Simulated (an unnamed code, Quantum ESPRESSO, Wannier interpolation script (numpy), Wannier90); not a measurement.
# free-standing square Re monolayer, spacing 2.904 A: intrinsic Hall effects, part 2 of 3

How large a transverse current does the Berry curvature of free-standing square Re monolayer, spacing 2.904 A drive, and how does it follow the filling?

unnamed code; PBE, plane waves, spinors with spin–orbit coupling; Wannier interpolation.

So far. Step 2 (SCF on spinors): The run ends ferromagnetic, in the typed pattern.

**4. Berry-phase sums**

Level of this step: Wannier interpolation of PBE plane-wave DFT on spinors with spin-orbit coupling, norm-conserving fully relativistic potentials; rigid bands, intrinsic parts; majority spin along the axis (Wannier interpolation script (numpy)).

The Berry curvature peaks sharply where spin–orbit coupling splits states near the Fermi energy, so the sum is repeated on finer meshes, and a temperature smooths the occupation step.

A script picks the subspace from the projections, lowers the spread by a short descent, and takes spin and orbital operators from the orthonormalised projections. Pairs of states closer than 0.02 eV are damped in the spin and orbital sums (the key broadening serves the optics alone). Meshes are rounded to multiples of the Wannier mesh, and the results are averaged over the point group, which imposes its zeros and equalities. The tops of the windows are set anew from the energies on the Wannier mesh. The key l_leaves_out drops the listed p shells from the orbital operator. The cell holds 14.0 Å along the normal, vacuum included. Logs give S/cm of that cell; tables and results give the sheet's conductance, and components with a current or field along the normal have no meaning. The axis is that of the majority spin, which the programs print as a positive magnetization.

File berry.in:

```
seed = w
model = projections
fermi_energy = -1.26056
temperature = 300
threads = 2
electrons = 7
moments = -0.000 0.000 0.879
meshes = 55 55 1  120 120 1  180 180 1
reduce_mesh = true
outer_window = -7.04 36.71
frozen_window = -7.04 1.74
subspace_iterations = 15
spread_steps = 150
start = atomic
l_leaves_out = 2  # p shells of the metals
broadening = 0.1
plane = -0.5 -0.5 -0.0  1 0 0  0 1 0
plane_points = 61
node_window = 0.2
node_mesh = 14
tight_binding_limit = true
bands_file = bands.tsv
path = 0 0 0  0 0.5 0  0.5 0.5 0  0 0 0
check_window = 1.5
```

The run is started by

```sh
$ python berry.py berry.in
```

Output:

```text
Wannier interpolation of Berry-phase quantities

 bands 142, functions 18, k-points 25 (5 5 1), neighbours 6
 states in the outer window: 113 to 133; frozen: 11 to 14
 subspace: Omega_I = 17.9154 A^2 after 15 iterations; least singular value of the projections 1.05e-01; spread descent 150 steps; share on the trial orbitals 0.9472
 total spread 22.3749 A^2
   n      centre (A)                     spread (A^2)
   1   -0.3005   -0.1487    7.7673     1.4029
   2   -0.4241   -0.4095    6.7463     1.2160
   3   -0.3775    0.1499    6.2718     1.3729
   4    0.0724   -0.1372    6.2357     1.3515
   5    0.3606    0.3950    7.5851     1.3008
   6    0.4579   -0.4777    6.8940     1.2136
[...]
sums are averaged over 16 operations of the point group (8 with time reversal)
 Fermi level of the model for 7 electrons at 300 K: -1.3928 eV (-132 meV from the typed one)

 bands on the path within 1.5 eV of the Fermi level: miss against the run's own, r.m.s. 21.1 meV, largest 116 meV (566 levels)
 model ready after 4 s

 anomalous Hall conductivity at the Fermi level (S/cm)
   mesh            T = 0: yz          zx          xy    |  T: yz          zx          xy       seconds   points summed
   55   55    1          0.0         0.0      -722.2  |         0.0         0.0      -693.8       0.8      3025
  120  120    1          0.0         0.0      -716.1  |         0.0         0.0      -690.7       0.6      2275
  180  180    1          0.0         0.0      -701.7  |         0.0         0.0      -691.0       1.2      4750
 mesh 55 55 1: spin Hall z:xy x:yz y:zx     211.7      29.5      46.5; orbital    1000.6    -363.9      80.4; Nernst   0.000   0.000   1.488
 mesh 120 120 1: spin Hall z:xy x:yz y:zx     211.2      29.7      46.7; orbital    1000.3    -364.3      80.2; Nernst   0.000   0.000   1.483
 mesh 180 180 1: spin Hall z:xy x:yz y:zx     211.3      29.7      46.7; orbital    1000.8    -364.0      80.3; Nernst   0.000   0.000   1.471
 without the off-diagonal position elements, mesh 120 120 1, at T:         0.0         0.0      -678.1
 largest part removed by the averaging on the shifted mesh 55 55 1 (noise of model and mesh): ahc 0, shc 4, ohc 6

 at the Fermi level, T = 300 K: states below 7.000, density of states 1.603 /eV a cell
 anomalous Nernst conductivity yz zx xy (A/(m K)):     0.000     0.000     1.471
 plasma energies xx yy zz (eV):    3.445    3.445    0.000
 spin moment of the model (muB):    0.000    0.000    1.322
 orbital moment about the atoms (muB):   0.0000   0.0000   0.0071
 spin Hall conductivity ((hbar/e) S/cm); rows current, columns field
   x         0.0        0.0        0.0
             0.0        0.0       29.7
             0.0      -46.7        0.0
   y         0.0        0.0      -29.7
             0.0        0.0        0.0
            46.7        0.0        0.0
   z         0.0      211.3        0.0
          -211.3        0.0        0.0
             0.0        0.0        0.0
 orbital (atom-centred) Hall conductivity ((hbar/e) S/cm); rows current, columns field
   x         0.0        0.0        0.0
             0.0        0.0     -364.0
             0.0      -80.3        0.0
   y         0.0        0.0      364.0
             0.0        0.0        0.0
            80.3        0.0        0.0
   z         0.0     1000.8        0.0
         -1000.8        0.0        0.0
             0.0        0.0        0.0
[...]
curvature map on 61 x 61 points: largest |Omega| x y z (A^2)        0.1        0.2      102.1

 touching points of neighbouring bands within 0.2 eV: 1 found (0 s; the search isn't exhaustive)
    k (fractional)              lower band  E-EF (eV)  Chern number
   0.1633   0.1647   0.0000        7      -0.001 line or unresolved

 done after 7 s
```

The job ended after 8 s (2 threads of Arm Neoverse V2, shared host; peak memory 0.27 GiB).

Counting electrons on the dense mesh moves the Fermi energy by -132 meV from the typed one; the mesh and smearing of the self-consistent run and the miss of the model all enter. All sums of the script use the moved value.

The model follows the run's bands within 1.5 eV of the Fermi energy to 21 meV r.m.s. and 116 meV at worst, inside the 50 and 400 meV that were set as limits.

Wannier model against the run's bands. Electronic bands along the path, in eV, zero at the Fermi level of the self-consistent run; # counts the bands kept:

| point | #4 | #5 | #6 | #7 | #8 | #9 | #10 | #11 |
| --- | --- | --- | --- | --- | --- | --- | --- | --- |
| Γ | -2.83 | -1.91 | -0.50 | 0.70 | 0.83 | 0.86 | 1.39 | 1.46 |
| 0.53 of the way | -1.61 | -1.47 | -1.41 | -0.62 | 0.20 | 0.75 | 0.92 | 1.36 |
| X | -1.72 | -0.96 | -0.01 | 0.36 | 0.65 | 0.91 | 1.10 | 1.31 |
| 0.47 of the way | -1.37 | -1.35 | -0.93 | -0.66 | -0.42 | 0.50 | 1.23 | 3.42 |
| M | -1.41 | -1.08 | -0.63 | -0.18 | 1.65 | 3.43 | 4.02 | 4.54 |
| 0.53 of the way | -1.35 | -1.25 | -1.14 | -0.47 | -0.42 | 0.07 | 0.51 | 0.51 |
| Γ | -2.83 | -1.91 | -0.50 | 0.70 | 0.83 | 0.86 | 1.39 | 1.46 |

The same for DFT:

| point | #4 | #5 | #6 | #7 | #8 | #9 | #10 | #11 |
| --- | --- | --- | --- | --- | --- | --- | --- | --- |
| Γ | -2.83 | -1.91 | -0.50 | 0.70 | 0.83 | 0.86 | 1.39 | 1.46 |
| X | -1.68 | -0.95 | -0.01 | 0.36 | 0.65 | 0.92 | 1.13 | 1.31 |
| M | -1.41 | -1.07 | -0.61 | -0.18 | 1.65 | 3.40 | 3.95 | 4.39 |
| Γ | -2.83 | -1.91 | -0.50 | 0.70 | 0.83 | 0.86 | 1.39 | 1.46 |

On the meshes from coarse to fine the Hall conductance at 300 K reads -2.507, -2.496 and -2.497 e²/h. The last step changes it by under 1 %, so at the Fermi energy the sum has settled for this model.

On the meshes from coarse to fine the spin Hall component z:xy at 300 K reads 0.765, 0.763 and 0.764 (hbar/e) e²/h. The last step changes it by under 1 %, so at the Fermi energy the sum has settled for this model.

T = 300 K, mesh [180, 180, 1]. Anomalous Hall conductivity, xy against shift of the Fermi energy, zero at the neutral filling:

| shift of the Fermi energy (eV) | anomalous Hall conductivity, xy (e²/h) |
| --- | --- |
| -1.50 | 0.051 |
| -1.35 | 0.633 |
| -1.20 | 2.15 |
| -1.05 | -0.15 |
| -0.95 | -1.60 |
| -0.80 | -1.42 |
| -0.65 | -0.796 |
| -0.50 | -0.709 |
| -0.35 | 0.035 |
| -0.20 | -0.408 |
| -0.05 | -2.06 |
| 0.00 | -2.50 |
| 0.05 | -2.80 |
| 0.20 | -3.10 |
| 0.35 | -2.61 |
| 0.50 | -1.27 |
| 0.65 | -0.953 |
| 0.80 | -4.04 |
| 0.95 | -1.60 |
| 1.05 | -0.705 |
| 1.20 | -0.282 |
| 1.35 | -0.721 |
| 1.50 | 0.579 |

T = 300 K, mesh [180, 180, 1]. The anomalous Nernst conductivity, xy by shift of the Fermi energy, zero at the neutral filling:

| shift of the Fermi energy (eV) | anomalous Nernst conductivity, xy (nA/K) |
| --- | --- |
| -1.50 | 0.559 |
| -1.40 | -1.42 |
| -1.30 | -3.30 |
| -1.20 | 0.119 |
| -1.10 | 5.68 |
| -1.00 | 4.37 |
| -0.90 | -1.20 |
| -0.80 | 1.00 |
| -0.65 | -2.17 |
| -0.55 | 0.774 |
| -0.45 | -0.706 |
| -0.35 | -1.39 |
| -0.25 | 1.22 |
| -0.15 | 2.84 |
| -0.05 | 3.06 |
| 0.00 | 2.06 |
| 0.05 | 1.57 |
| 0.15 | 0.102 |
| 0.25 | -0.636 |
| 0.35 | -1.81 |
| 0.45 | -2.71 |
| 0.55 | -1.09 |
| 0.65 | 2.10 |
| 0.80 | -1.02 |
| 0.90 | -4.33 |
| 1.00 | -2.61 |
| 1.10 | -1.24 |
| 1.20 | 0.328 |
| 1.30 | 0.946 |
| 1.40 | -1.15 |
| 1.50 | -4.07 |

Bands and moments of 0 K. The anomalous Nernst conductivity, xy by T:

| T (K) | anomalous Nernst conductivity, xy (nA/K) |
| --- | --- |
| 50 | 0.3 |
| 100 | 0.574 |
| 150 | 0.874 |
| 200 | 1.23 |
| 300 | 2.06 |
| 400 | 2.87 |
| 500 | 3.56 |

T = 300 K, mesh [180, 180, 1]. Table of spin Hall conductivity, z:xy by shift of the Fermi energy, zero at the neutral filling:

| shift of the Fermi energy (eV) | spin Hall conductivity, z:xy ((hbar/e) e²/h) |
| --- | --- |
| -1.50 | -1.77 |
| -1.35 | -1.88 |
| -1.20 | -2.44 |
| -1.05 | -0.911 |
| -0.95 | -0.194 |
| -0.80 | 0.307 |
| -0.65 | 0.229 |
| -0.50 | 0.437 |
| -0.35 | 0.82 |
| -0.20 | 0.74 |
| -0.05 | 0.691 |
| 0.00 | 0.764 |
| 0.05 | 0.89 |
| 0.20 | 1.45 |
| 0.35 | 2.01 |
| 0.50 | 1.70 |
| 0.65 | 1.21 |
| 0.80 | -0.365 |
| 0.95 | 0.14 |
| 1.05 | 0.295 |
| 1.20 | 0.344 |
| 1.35 | 0.109 |
| 1.50 | 0.538 |

The orbital current is built from atom-centred L of d and f shells and p of p-block atoms; its size, and at times its sign, hang on that choice and on the model.

T = 300 K, mesh [180, 180, 1]. Table of orbital Hall conductivity, z:xy by shift of the Fermi energy, zero at the neutral filling:

shift of the Fermi energy (eV), orbital Hall conductivity, z:xy ((hbar/e) e²/h) and a bar from the least value:
```
    -1.50       2.79 #####################
    -1.35       2.76 #####################
    -1.20       3.28 ##########################
    -1.05       3.23 ##########################
    -0.95       2.92 #######################
    -0.80       2.62 ####################
    -0.65       2.63 ####################
    -0.50       3.00 #######################
    -0.35       3.59 #############################
    -0.20       3.71 ##############################
    -0.05       3.61 #############################
     0.00       3.62 #############################
     0.05       3.62 #############################
     0.20       3.46 ############################
     0.35       3.08 ########################
     0.50       3.01 ########################
     0.65       2.94 #######################
     0.80       1.21 #######
     0.95       0.99 #####
     1.05       0.51 
     1.20       0.49 
     1.35       1.24 #######
     1.50       1.26 #######
```

Sign(Ω) log10(1 + |Ω|/Å²), Ω along z of the filled states over k along [1.0, 0.0, 0.0] and k along [0.0, 1.0, 0.0].

Values, 12 rows by 16 columns, each cell a mean:
```
 0.01  0.02  0.19  0.55  0.13 -0.12 -0.10  0.51  0.51 -0.10 -0.12  0.13  0.55  0.20  0.02  0.01
 0.08  0.10  0.52  0.86  0.23  0.03 -0.10  0.74  0.74 -0.09  0.03  0.24  0.86  0.52  0.10  0.07
 0.43  0.74  1.10  0.97  0.67  0.34  0.09  0.08  0.08  0.09  0.34  0.67  0.97  1.10  0.74  0.43
 0.05  0.09  0.36  0.69  0.52  0.47  0.33  0.30  0.30  0.33  0.47  0.52  0.68  0.35  0.08  0.05
-0.16 -0.12  0.11  0.19  0.30  0.79  0.99  0.86  0.86  0.99  0.79  0.29  0.18  0.10 -0.13 -0.16
 0.37  0.50  0.43  0.06  0.23  0.74  0.89  0.56  0.56  0.89  0.74  0.23  0.05  0.41  0.49  0.37
 0.38  0.50  0.42  0.06  0.22  0.74  0.89  0.56  0.56  0.88  0.74  0.22  0.05  0.41  0.50  0.37
-0.15 -0.11  0.11  0.18  0.29  0.79  0.99  0.86  0.86  0.99  0.79  0.29  0.18  0.11 -0.12 -0.15
 0.06  0.09  0.35  0.68  0.51  0.46  0.33  0.30  0.30  0.34  0.47  0.51  0.68  0.35  0.09  0.06
 0.43  0.74  1.10  0.96  0.66  0.36  0.12  0.09  0.09  0.12  0.36  0.67  0.96  1.09  0.74  0.43
 0.07  0.10  0.51  0.86  0.23  0.04 -0.08  0.73  0.74 -0.07  0.05  0.24  0.86  0.52  0.10  0.07
 0.01  0.02  0.19  0.55  0.13 -0.13 -0.11  0.51  0.51 -0.11 -0.12  0.13  0.55  0.20  0.02  0.01
```
Columns: k along [1.0, 0.0, 0.0] from -0.5 to 0.5; rows upwards: k along [0.0, 1.0, 0.0] from -0.5 to 0.5.

**5. A second gauge**

The Hall conductivity doesn't hang on the choice of functions if both span the same states, so a second set is a check.

File berry.in:

```
seed = w
model = tb_file
fermi_energy = -1.26056
temperature = 300
threads = 2
electrons = 7
moments = -0.000 0.000 0.879
meshes = 55 55 1  120 120 1
all_quantities = false
reduce_mesh = true
bands_file = bands.tsv
path = 0 0 0  0 0.5 0  0.5 0.5 0  0 0 0
check_window = 1.5
```

The run is started by

```sh
$ python berry.py berry.in
```

Output:

```text
Wannier interpolation of Berry-phase quantities

 model read from w_tb: 18 functions, 25 lattice vectors, mesh 5 5 1
 total spread 22.7681 A^2
   n      centre (A)                     spread (A^2)
   1    0.4733   -0.2762    6.3443     1.3826
   2    0.2859   -0.4880    6.3619     1.3401
   3   -0.2762    0.4733    7.6557     1.3827
   4   -0.4881    0.2855    7.6384     1.3401
   5    0.0249   -0.0871    7.0000     1.0594
   6    0.4019    0.4019    7.5139     1.2694
[...]
sums are averaged over 16 operations of the point group (8 with time reversal)
 Fermi level of the model for 7 electrons at 300 K: -1.3910 eV (-130 meV from the typed one)

 bands on the path within 1.5 eV of the Fermi level: miss against the run's own, r.m.s. 19.5 meV, largest 81 meV (573 levels)
 model ready after 0 s

 anomalous Hall conductivity at the Fermi level (S/cm)
   mesh            T = 0: yz          zx          xy    |  T: yz          zx          xy       seconds   points summed
   55   55    1          0.0         0.0      -732.7  |         0.0         0.0      -704.7       0.3      3025
  120  120    1          0.0         0.0      -734.1  |         0.0         0.0      -704.2       0.3      2275
 largest part removed by the averaging on the shifted mesh 55 55 1 (noise of model and mesh): ahc 0

 at the Fermi level, T = 300 K: states below 6.996, density of states 1.515 /eV a cell
 anomalous Nernst conductivity yz zx xy (A/(m K)):     0.000     0.000     1.503

[...]
done after 1 s
```

Elapsed: 1.2 s, on 2 threads; peak memory 0.08 GiB.

Numbers from this step:

| Property | Result |
| --- | --- |
| miss along the path near the Fermi energy, r.m.s. | 0.01947 eV |
| total spread | 22.77 Å² |

On the same mesh the Hall value goes from -2.50 to -2.54 e²/h, a change of 2.0 %, so on this mesh it hardly hangs on this choice. The Nernst value goes from 2.1 to 2.1 nA/K.

(Continued in part 3 of 3.)

[Logs and program files are shortened in this print: banners, set-up blocks, solver, clock and traceback lines can be left out without a mark of their own.]

[Logs are printed without paths, hosts, clocks, repeated set-up lines and the standing remarks that a program may print on its own settings, such as how far it seeks lower states.]

[Hosts, paths, dates, database ids (printed as entryN), source tags and the programs' standing remarks are cut or masked in the printed files.]

[Where a cell is said to come from a database of computed structures, the database is the Materials Project.]

[Lattice constants of own cells that a recipe calls measured were typed without a cited source.]

[This study's Quantum ESPRESSO runs used version 7.5.]
